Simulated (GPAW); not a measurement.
# Calculated records

```
! title: Work function of WSi2P4 monolayer at several levels
! method: GPAW, PAW setups; slab in vacuum (and 2 further levels or steps)
! program: GPAW 26.7.0
! settings of one run: mode pw, cutoff 400 eV, PBE, k mesh (9, 9), fermi-dirac smearing, smearing width 0.05 eV, nbands 200, dipole on, probe 4.8 Å, vac 7 Å
! cost: 10 runs, 32 min in all on 1 thread of Arm Neoverse V1, shared host (the runs of this entry)
! notes: Work functions of a gapped slab move with the place of the Fermi level in the gap; over the runs without a planted fault the highest filled level on the mesh lies 5.03 (lcao) to 5.58 eV (vdW-DF2) under the upper vacuum level. The layer’s cell and atoms come from the relaxation; spin-orbit coupling and temperature are left out.
! work function, upper and lower face (Fermi level placed in the gap by the smearing): 4.820 and 4.830 eV
! ionisation energy from the upper face (highest filled level on the mesh): 5.25 eV
! electron affinity from the upper face (lowest empty Kohn-Sham level on the mesh): 4.39 eV
! dipole along the normal: 6.3e-4 e Å
CELL_PARAMETERS angstrom
3.46389 0.00000 0.00000
-1.73194 2.99982 0.00000
0.00000 0.00000 23.46460
ATOMIC_POSITIONS crystal
P 0.00000 0.00000 0.29832
Si 0.33333 0.66667 0.34248
P 0.33333 0.66667 0.43901
W 0.00000 0.00000 0.50000
P 0.33333 0.66667 0.56099
Si 0.33333 0.66667 0.65752
P 0.00000 0.00000 0.70168
```

[Logs are printed without paths, hosts, clocks, repeated set-up lines and the standing remarks that a program may print on its own settings, such as how far it seeks lower states.]

[Hosts, paths, dates, database ids (printed as entryN), source tags and the programs' standing remarks are cut or masked in the printed files.]
